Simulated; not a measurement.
# B on Ir(100): change of the work function, part 2 of 2

How does B on the hollow site change the work function of Ir(100) as the layer fills?

Plane-wave DFT, PBE, built-in PAW (the session's first sound run).

So far, work function, upper face (eV): step 2 (the clean slab) 5.56; step 3 (37 atoms, coverage 0.111 ML, cell 3x3) 5.62; step 4 (17 atoms, coverage 0.25 ML, cell 2x2) 5.69.

**5. The covered slab, k-mesh 6×6×1, coverage 0.5 ML**

System of this step: BIr8 (B/Ir(100)). The cell holds 18 atoms: 16 Ir and 2 B. Its edges and angles: a = 5.431 Å, b = 5.431 Å, c = 24.917 Å, α = 90.0°, β = 90.0°, γ = 90.0°. Vacuum lies along c.

input.yaml reads:

```yaml
crystal:
  lattice:
    - [5.4305800796, 0.0, 0.0]
    - [0.0, 5.4305800796, 0.0]
    - [0.0, 0.0, 24.9165581171]
  atoms:
    - { symbol: Ir, position: [0.25, 0.25, 0.361205587] }
    - { symbol: Ir, position: [0.0, 0.0, 0.4382627789] }
    - { symbol: Ir, position: [0.25, 0.25, 0.5172292267] }
    - { symbol: Ir, position: [0.0, 0.0, 0.5917143596] }
    - { symbol: Ir, position: [0.25, 0.75, 0.361205587] }
    - { symbol: Ir, position: [0.0, 0.5, 0.4382627789] }
    - { symbol: Ir, position: [0.25, 0.75, 0.5172292267] }
    - { symbol: Ir, position: [0.0, 0.5, 0.5917143596] }
    - { symbol: Ir, position: [0.75, 0.25, 0.361205587] }
    - { symbol: Ir, position: [0.5, 0.0, 0.4382627789] }
    - { symbol: Ir, position: [0.75, 0.25, 0.5172292267] }
    - { symbol: Ir, position: [0.5, 0.0, 0.5917143596] }
    - { symbol: Ir, position: [0.75, 0.75, 0.361205587] }
    - { symbol: Ir, position: [0.5, 0.5, 0.4382627789] }
    - { symbol: Ir, position: [0.75, 0.75, 0.5172292267] }
    - { symbol: Ir, position: [0.5, 0.5, 0.5917143596] }
    - { symbol: B, position: [0.25, 0.25, 0.638794413] }
    - { symbol: B, position: [0.75, 0.75, 0.638794413] }
kpoints:
  mp_grid: { grid: [6, 6, 1] }
hamiltonian:
  xc: pbe
scf:
  occupations: { method: fermi_dirac, width: 0.1 }
  convergence: { dr2_threshold: 1.0e-08 }
efield:
  axis: 3
  dipole_correction: true
  ramp_position: 0.97
  ramp_width: 0.06
relax:
  f_tol: 0.02
  max_steps: 60
  constraints: [{ sites: [0, 1, 4, 5, 8, 9, 12, 13] }]
output:
  bader: true
  dos: { projected: true, e_range: [-8, 4] }
  write_potential: true
  write_density: true
  volumetric_format: npy
```

Started as:

```bash
dft run input.yaml --threads 4 --pin off --max-ram 12288MiB --backend cpu --events-out ev --progress --plain --runs-dir out
```

It took 3.8 min on 4 threads of Arm Neoverse V1, shared host; peak memory 3.1 GiB.

Step by step:

| step | energy less that of the first step (eV) | largest force component (eV/Å) |
| --- | --- | --- |
| 1 | 0.0000 | 2.8114 |
| 2 | -1.1670 | 0.6567 |
| 3 | -1.2784 | 0.2417 |
| 4 | -1.3016 | 0.0129 |

The run keeps the 16 symmetry operations that it works with, so distortions that break them were not tested.

The atoms that moved most (Å):

| atom | dx | dy | dz | length |
| --- | --- | --- | --- | --- |
| B18 | 0.000 | 0.000 | -0.252 | 0.252 |
| B17 | 0.000 | 0.000 | -0.252 | 0.252 |
| Ir4 | 0.000 | 0.000 | 0.092 | 0.092 |
| Ir8 | 0.000 | 0.000 | 0.092 | 0.092 |
| Ir16 | 0.000 | 0.000 | 0.092 | 0.092 |
| Ir12 | 0.000 | 0.000 | 0.092 | 0.092 |
| Ir3 | 0.000 | 0.000 | -0.065 | 0.065 |
| Ir15 | 0.000 | 0.000 | -0.065 | 0.065 |

Final coordinates:

```cif
data_structure
_symmetry_space_group_name_H-M 'P 1'
_symmetry_Int_Tables_number 1
_cell_length_a 5.4306
_cell_length_b 5.4306
_cell_length_c 24.9166
_cell_angle_alpha 90.000
_cell_angle_beta 90.000
_cell_angle_gamma 90.000
_cell_volume 734.82
loop_
_atom_site_label
_atom_site_type_symbol
_atom_site_fract_x
_atom_site_fract_y
_atom_site_fract_z
_atom_site_occupancy
Ir1 Ir 0.25000 0.25000 0.36121 1
Ir2 Ir 0.00000 0.00000 0.43826 1
Ir3 Ir 0.25000 0.25000 0.51461 1
Ir4 Ir 0.00000 0.00000 0.59540 1
Ir5 Ir 0.25000 0.75000 0.36121 1
Ir6 Ir 0.00000 0.50000 0.43826 1
Ir7 Ir 0.25000 0.75000 0.51673 1
Ir8 Ir 0.00000 0.50000 0.59540 1
Ir9 Ir 0.75000 0.25000 0.36121 1
Ir10 Ir 0.50000 0.00000 0.43826 1
Ir11 Ir 0.75000 0.25000 0.51673 1
Ir12 Ir 0.50000 0.00000 0.59540 1
Ir13 Ir 0.75000 0.75000 0.36121 1
Ir14 Ir 0.50000 0.50000 0.43826 1
Ir15 Ir 0.75000 0.75000 0.51461 1
Ir16 Ir 0.50000 0.50000 0.59540 1
B17 B 0.25000 0.25000 0.62868 1
B18 B 0.75000 0.75000 0.62868 1
```

The density of states has structure finer than the step of the table below, so its rows give means over 0.5 eV, whole bins alone (the curve runs from -8 to 1.98 eV). Peaks (eV: height): -5.20: 43.2, -3.46: 46.9, -3.31: 34.3, -3.16: 36.1, -2.41: 45.0, -2.11: 34.3, -1.98: 38.6.

Table of density of states by energy, zero at the Fermi level; means over each step:

energy (eV), density of states (states/eV a cell) and a bar from the least value:
```
     -7.5        5.8 
     -7.0       11.5 ########
     -6.5       17.6 #################
     -6.0       18.4 ##################
     -5.5       15.1 #############
     -5.0       16.7 ################
     -4.5       20.5 #####################
     -4.0       20.4 #####################
     -3.5       26.7 ##############################
     -3.0       18.2 ##################
     -2.5       18.5 ##################
     -2.0       25.2 ############################
     -1.5       20.4 #####################
     -1.0       20.1 #####################
     -0.5       20.5 #####################
      0.0       19.5 ####################
      0.5       17.1 ################
      1.0       19.6 ####################
      1.5        8.4 ####
```

The relaxation took 4 steps and lowered the energy by 1.3 eV; the largest force on the free atoms ends at 0.013 eV/Å.

The covered face has 5.52 eV, -0.04 eV against the clean one; the bare back face has moved by -0.06 eV, a measure of how thin the slab is.

**6. The covered slab, k-mesh 11×11×1, coverage 1 ML**

System of this step: BIr4 (B/Ir(100)). The cell holds 5 atoms: 4 Ir and 1 B. Cell: a = 2.715 Å, b = 2.715 Å, c = 24.917 Å, α = 90.0°, β = 90.0°, γ = 90.0°. Vacuum lies along c.

input.yaml, the sections that differ from step 5:

```yaml
crystal:
  lattice:
    - [2.7152900398, 0.0, 0.0]
    - [0.0, 2.7152900398, 0.0]
    - [0.0, 0.0, 24.9165581171]
  atoms:
    - { symbol: Ir, position: [0.5, 0.5, 0.361205587] }
    - { symbol: Ir, position: [0.0, 0.0, 0.4382627789] }
    - { symbol: Ir, position: [0.5, 0.5, 0.5172292267] }
    - { symbol: Ir, position: [0.0, 0.0, 0.5917143596] }
    - { symbol: B, position: [0.5, 0.5, 0.638794413] }
kpoints:
  mp_grid: { grid: [11, 11, 1] }
relax:
  f_tol: 0.02
  max_steps: 60
  constraints: [{ sites: [0, 1] }]
output:
  bader: true
  write_potential: true
  write_density: true
  volumetric_format: npy
# hamiltonian, scf, efield: as in step 5
```

Elapsed: 43 s, on 4 threads; peak memory 0.51 GiB.

Step by step:

| step | energy less that of the first step (eV) | largest force component (eV/Å) |
| --- | --- | --- |
| 1 | 0.0000 | 4.8954 |
| 2 | -0.7952 | 1.8450 |
| 3 | -0.8808 | 1.6463 |
| 4 | -0.9933 | 0.0852 |
| 5 | -0.9951 | 0.0297 |
| 6 | -0.9953 | 0.0023 |

Forces are held to the 8 operations that the run works with; a distortion that breaks them can't arise in this run.

The atoms that moved most (Å):

| atom | dx | dy | dz | length |
| --- | --- | --- | --- | --- |
| Ir4 | 0.000 | 0.000 | 0.276 | 0.276 |
| B5 | 0.000 | 0.000 | -0.116 | 0.116 |
| Ir3 | 0.000 | 0.000 | -0.079 | 0.079 |

The relaxed structure:

```xyz
5
Lattice="2.7153 0.0000 0.0000 0.0000 2.7153 0.0000 0.0000 0.0000 24.9166" Properties=species:S:1:pos:R:3
Ir    1.3576    1.3576    9.0000
Ir    0.0000    0.0000   10.9200
Ir    1.3576    1.3576   12.8084
Ir    0.0000    0.0000   15.0199
B     1.3576    1.3576   15.8004
```

Running mean over 1.92 Å of the planar mean; the ramp of the sawtooth is left out. Electron's electrostatic potential energy less the Fermi level against z:

| z (Å) | electron's electrostatic potential energy less the Fermi level (eV) |
| --- | --- |
| 3.5 | 5.48 |
| 4.0 | 5.48 |
| 4.5 | 5.48 |
| 5.0 | 5.48 |
| 5.5 | 5.47 |
| 6.0 | 5.43 |
| 6.5 | 5.27 |
| 7.0 | 4.66 |
| 7.5 | 2.18 |
| 8.0 | -3.54 |
| 8.5 | -9.51 |
| 9.0 | -12.3 |
| 9.5 | -13.0 |
| 10.0 | -13.3 |
| 10.5 | -13.5 |
| 11.0 | -13.7 |
| 11.5 | -13.9 |
| 12.0 | -13.8 |
| 12.5 | -13.5 |
| 13.0 | -12.7 |
| 13.5 | -10.9 |
| 14.0 | -10.5 |
| 14.5 | -13.1 |
| 15.0 | -17.0 |
| 15.5 | -16.5 |
| 16.0 | -10.9 |
| 16.5 | -3.98 |
| 17.0 | 1.16 |
| 17.5 | 3.26 |
| 18.0 | 3.78 |
| 18.5 | 3.90 |
| 19.0 | 3.93 |
| 19.5 | 3.94 |
| 20.0 | 3.94 |
| 20.5 | 3.94 |
| 21.0 | 3.94 |
| 21.5 | 3.94 |

The relaxation took 6 steps and lowered the energy by 1.00 eV; the largest force on the free atoms ends at 0.0023 eV/Å.

The covered face has 3.94 eV, -1.62 eV against the clean one; the bare back face has moved by -0.09 eV, a measure of how thin the slab is.

**7. Work function against coverage**

This step: plane-wave DFT, PBE, built-in PAW; work function against coverage.

The runs are now put side by side.

Numbers from this step:

| Item | Value |
| --- | --- |
| work function of the clean face | 5.562 eV |
| largest change of the work function | -1.623 eV |

The work function of the covered face by coverage:

| coverage (adsorbates/nm²) | work function of the covered face (eV) |
| --- | --- |
| 0.00 | 5.56 |
| 1.51 | 5.62 |
| 3.39 | 5.69 |
| 6.78 | 5.52 |
| 13.56 | 3.94 |

The dipole per adsorbate comes from the change of the cell's dipole. Coverage, by row:

| coverage (1/nm²) | coverage (ML) | work function (eV) | change (eV) | dipole per adsorbate, positive end outwards (debye) | mean height of the added atoms over the highest substrate atom (Å) |
| --- | --- | --- | --- | --- | --- |
| 1.507 | 0.1111 | 5.624 | 0.06139 | -0.131 | 0.6749 |
| 3.391 | 0.25 | 5.686 | 0.1233 | -0.118 | 0.739 |
| 6.782 | 0.5 | 5.525 | -0.03753 | -0.01 | 0.829 |
| 13.56 | 1 | 3.94 | -1.623 | 0.299 | 0.7805 |

**8. The 0.25 ML cell at another level of theory, cutoff 720 eV, functional PBE**

This step: plane-wave DFT, PBE, JTH PAW.

System of this step: BIr16 (B/Ir(100)). The cell holds 17 atoms: 16 Ir and 1 B. Its edges and angles: a = 5.431 Å, b = 5.431 Å, c = 24.917 Å, α = 90.0°, β = 90.0°, γ = 90.0°. Vacuum lies along c.

The geometry is kept and the functional is PBE; other changes against the main runs: JTH PAW files and cutoff 420 → 720.

input.yaml reads:

```yaml
crystal:
  lattice:
    - [5.4305800796, 0.0, 0.0]
    - [0.0, 5.4305800796, 0.0]
    - [0.0, 0.0, 24.9165581171]
  atoms:
    - { symbol: Ir, position: [0.25, 0.25, 0.361205587] }
    - { symbol: Ir, position: [0.0, 0.0, 0.4382627789] }
    - { symbol: Ir, position: [0.25, 0.25, 0.5162819348] }
    - { symbol: Ir, position: [-0.0050193484, -0.0050193484, 0.5937779238] }
    - { symbol: Ir, position: [0.25, 0.75, 0.361205587] }
    - { symbol: Ir, position: [0.0, 0.5, 0.4382627789] }
    - { symbol: Ir, position: [0.25, 0.75, 0.5168616357] }
    - { symbol: Ir, position: [-0.0050193484, 0.5050193484, 0.5937779238] }
    - { symbol: Ir, position: [0.75, 0.25, 0.361205587] }
    - { symbol: Ir, position: [0.5, 0.0, 0.4382627789] }
    - { symbol: Ir, position: [0.75, 0.25, 0.5168616357] }
    - { symbol: Ir, position: [0.5050193484, -0.0050193484, 0.5937779238] }
    - { symbol: Ir, position: [0.75, 0.75, 0.361205587] }
    - { symbol: Ir, position: [0.5, 0.5, 0.4382627789] }
    - { symbol: Ir, position: [0.75, 0.75, 0.5148672213] }
    - { symbol: Ir, position: [0.5050193484, 0.5050193484, 0.5937779238] }
    - { symbol: B, position: [0.25, 0.25, 0.623436858] }
kpoints:
  mp_grid: { grid: [6, 6, 1] }
hamiltonian:
  xc: pbe
  pseudopotentials: { kind: paw, source: jth }
scf:
  occupations: { method: fermi_dirac, width: 0.1 }
  convergence: { dr2_threshold: 1.0e-08 }
efield:
  axis: 3
  dipole_correction: true
  ramp_position: 0.97
  ramp_width: 0.06
output:
  write_potential: true
  write_density: true
  volumetric_format: npy
```

Wall time 5.4 min (4 threads); peak memory 5.2 GiB; 21 min of CPU time.

Numbers from this step:

```
energy at zero smearing        : -178695.6342 eV
work function, upper face      : 5.689 eV
work function, lower face      : 5.550 eV
dipole along the normal        : -0.02277 e·Å
step between the vacuum levels : 0.1397 eV
```

The work function comes to 5.69 eV, +0.00 eV from the first level.

**9. The 0.25 ML cell at another level of theory, cutoff 1116 eV, functional PBE**

This step: plane-wave DFT, PBE, norm-conserving.

The geometry is kept and the functional is PBE; other changes against the main runs: norm-conserving files and cutoff 420 → 1116.

input.yaml: that of step 8 with these lines changed.

```diff
@@ -27,3 +27,3 @@
   xc: pbe
-  pseudopotentials: { kind: paw, source: jth }
+  pseudopotentials: { kind: nc }
 scf:
```

The job ended after 3.9 min (4 threads; peak memory 10 GiB; 15 min of CPU time).

This step gave:

- energy at zero smearing: -57546.4707 eV
- work function, upper face: 5.684 eV
- work function, lower face: 5.545 eV
- dipole along the normal: -0.02267 e·Å
- step between the vacuum levels: 0.1391 eV

The work function comes to 5.68 eV, -0.00 eV from the first level.

**10. The 0.25 ML cell at another level of theory, cutoff 420 eV, functional LDA**

This step: plane-wave DFT, LDA, built-in PAW.

The geometry is kept and the functional is LDA.

input.yaml: that of step 9 with these lines changed.

```diff
@@ -26,4 +26,3 @@
 hamiltonian:
-  xc: pbe
-  pseudopotentials: { kind: nc }
+  xc: lda
 scf:
```

Run time: 60 s. Hardware: 4 threads; peak memory 2.9 GiB; 3.9 min of CPU time.

The work function comes to 6.01 eV, +0.32 eV from the first level.

**11. Comparing the runs**

Times are for 4 threads of Arm Neoverse V1, shared host. The series side by side:

| no. | functional | work function, upper face (eV) | dipole along the normal (e·Å) | time | memory (GiB) |
| --- | --- | --- | --- | --- | --- |
| 1 | pbe | 5.689 | -0.02277 | 5.4 min | 5.2 |
| 2 | pbe | 5.684 | -0.02267 | 3.9 min | 10 |
| 3 | lda | 6.009 | -0.01798 | 60 s | 2.9 |

**12. A changed input: basis.ecutrho_ratio = 6**

This step: plane-wave DFT, PBE, built-in PAW.

System of this step: BIr4 (B/Ir(100)). The cell holds 5 atoms: 4 Ir and 1 B. Cell: a = 2.715 Å, b = 2.715 Å, c = 24.917 Å, α = 90.0°, β = 90.0°, γ = 90.0°. Vacuum lies along c.

A run with a changed input: it repeats the earlier run at 1 ML with basis.ecutrho_ratio to 6.

input.yaml, the sections that differ from step 10:

```yaml
crystal:
  lattice:
    - [2.7152900398, 0.0, 0.0]
    - [0.0, 2.7152900398, 0.0]
    - [0.0, 0.0, 24.9165581171]
  atoms:
    - { symbol: Ir, position: [0.5, 0.5, 0.361205587] }
    - { symbol: Ir, position: [0.0, 0.0, 0.4382627789] }
    - { symbol: Ir, position: [0.5, 0.5, 0.5172292267] }
    - { symbol: Ir, position: [0.0, 0.0, 0.5917143596] }
    - { symbol: B, position: [0.5, 0.5, 0.638794413] }
kpoints:
  mp_grid: { grid: [11, 11, 1] }
hamiltonian:
  xc: pbe
relax:
  f_tol: 0.02
  max_steps: 60
  constraints: [{ sites: [0, 1] }]
output:
  bader: true
  write_potential: true
  write_density: true
  volumetric_format: npy
basis:
  ecutrho_ratio: 6
# scf, efield: as in step 10
```

Run time: 45 s. Hardware: 4 threads; peak memory 0.56 GiB.

The steps of the relaxation:

| step | energy less that of the first step (eV) | largest force component (eV/Å) |
| --- | --- | --- |
| 1 | 0.0000 | 4.8954 |
| 2 | -0.7952 | 1.8450 |
| 3 | -0.8808 | 1.6463 |
| 4 | -0.9933 | 0.0852 |
| 5 | -0.9951 | 0.0297 |
| 6 | -0.9953 | 0.0023 |

The run keeps the 8 symmetry operations that it works with, so distortions that break them were not tested.

The atoms that moved most (Å):

| atom | dx | dy | dz | length |
| --- | --- | --- | --- | --- |
| Ir4 | 0.000 | 0.000 | 0.276 | 0.276 |
| B5 | 0.000 | 0.000 | -0.116 | 0.116 |
| Ir3 | 0.000 | 0.000 | -0.079 | 0.079 |

(Unchanged from step 6.)

Numbers from this step:

```
energy at zero smearing        : -47894.7960 eV
work function, upper face      : 3.940 eV
work function, lower face      : 5.480 eV
dipole along the normal        : 0.06275 e·Å
step between the vacuum levels : -1.540 eV
```

| quantity | this run | earlier run | difference |
| --- | --- | --- | --- |
| work function, upper face (eV) | 3.940 | 3.940 | 1.5e-5 |
| work function, lower face (eV) | 5.480 | 5.480 | -2.6e-5 |
| dipole along the normal (e·Å) | 0.06275 | 0.06275 | -1.7e-6 |

Nothing in the table moves by 0.01 in its unit (for the dipole 0.5 % and 5e-5 e·Å).

**13. Varying the input**

System of this step: Ir(100). The cell holds 4 atoms: 4 Ir. Cell: a = 2.715 Å, b = 2.715 Å, c = 23.760 Å, α = 90.0°, β = 90.0°, γ = 90.0°. Vacuum lies along c.

Another changed input: it repeats the earlier run at 0 ML with scf.eigensolver.kind to davidson and basis.precision to f64.

input.yaml, the sections that differ from step 12:

```yaml
crystal:
  lattice:
    - [2.7152900398, 0.0, 0.0]
    - [0.0, 2.7152900398, 0.0]
    - [0.0, 0.0, 23.76]
  atoms:
    - { symbol: Ir, position: [0.5, 0.5, 0.3787878788] }
    - { symbol: Ir, position: [0.0, 0.0, 0.4595959596] }
    - { symbol: Ir, position: [0.5, 0.5, 0.5404040404] }
    - { symbol: Ir, position: [0.0, 0.0, 0.6212121212] }
scf:
  occupations: { method: fermi_dirac, width: 0.1 }
  convergence: { dr2_threshold: 1.0e-08 }
  eigensolver: { kind: davidson }
output:
  write_potential: true
  write_density: true
  volumetric_format: npy
basis:
  precision: f64
# kpoints, hamiltonian, efield, relax: as in step 12
```

Wall time 28 s (4 threads); peak memory 0.47 GiB; 1.8 min of CPU time.

The steps of the relaxation:

| step | energy less that of the first step (eV) | largest force component (eV/Å) |
| --- | --- | --- |
| 1 | 0.0000 | 0.8575 |
| 2 | -0.0087 | 0.6937 |
| 3 | -0.0251 | 0.0340 |
| 4 | -0.0250 | 0.0285 |
| 5 | -0.0252 | 0.0003 |

Relaxation step 4 was tried and not accepted.

Forces are held to the 8 operations that the run works with; a distortion that breaks them can't arise in this run.

The atoms that moved most (Å):

| atom | dx | dy | dz | length |
| --- | --- | --- | --- | --- |
| Ir3 | 0.000 | 0.000 | 0.048 | 0.048 |
| Ir4 | 0.000 | 0.000 | -0.017 | 0.017 |

The relaxed structure:

```xyz
4
Lattice="2.7153 0.0000 0.0000 0.0000 2.7153 0.0000 0.0000 0.0000 23.7600" Properties=species:S:1:pos:R:3
Ir    1.3576    1.3576    9.0000
Ir    0.0000    0.0000   10.9200
Ir    1.3576    1.3576   12.8876
Ir    0.0000    0.0000   14.7435
```

This step gave:

```yaml
energy_at_zero_smearing: -47738.4925 eV
work_function_upper_face: 5.562 eV
dipole_along_the_normal: 4.46e-4 e·Å
```

| quantity | this run | earlier run | difference |
| --- | --- | --- | --- |
| work function, upper face (eV) | 5.562 | 5.562 | -1.5e-4 |
| dipole along the normal (e·Å) | 4.46e-4 | 4.34e-4 | 1.2e-5 |

Nothing in the table moves by 0.01 in its unit (for the dipole 0.5 % and 5e-5 e·Å). The run took 38 SCF cycles against 39.

**14. Results**

| Item | Value |
| --- | --- |
| work function of the clean face | 5.56 eV |
| work function at 0.11 ML | 5.62 eV |
| work function at 0.25 ML | 5.69 eV |
| work function at 0.5 ML | 5.52 eV |
| work function at 1 ML | 3.94 eV |
| dipole per adsorbate at 0.11 ML, positive end outwards | -0.13 D |

At the lowest coverage B changes the work function of Ir(100) by under 0.15 eV, within the error of so thin a slab; the largest change, -1.62 eV, comes at higher coverage. The slab has 4 layers, at the tabulated experimental lattice constant, one starting site was run, and quantum-size effects of a slab this thin can reach one or two tenths of an eV.

[Logs are printed without paths, hosts, clocks, repeated set-up lines and the standing remarks that a program may print on its own settings, such as how far it seeks lower states.]

[Hosts, paths, dates, database ids (printed as entryN), source tags and the programs' standing remarks are cut or masked in the printed files.]

[Maps of the electrostatic potential energy from the program leave out the sawtooth potential of an applied field or a dipole correction, so their vacuum need not be flat; planar profiles and work functions include it.]

[The density of states shown here was stored with 400 of the rows of the run's finer table, so its peaks can read low, often by over a quarter, or be missed, and its means over a window can be off by a tenth or more.]
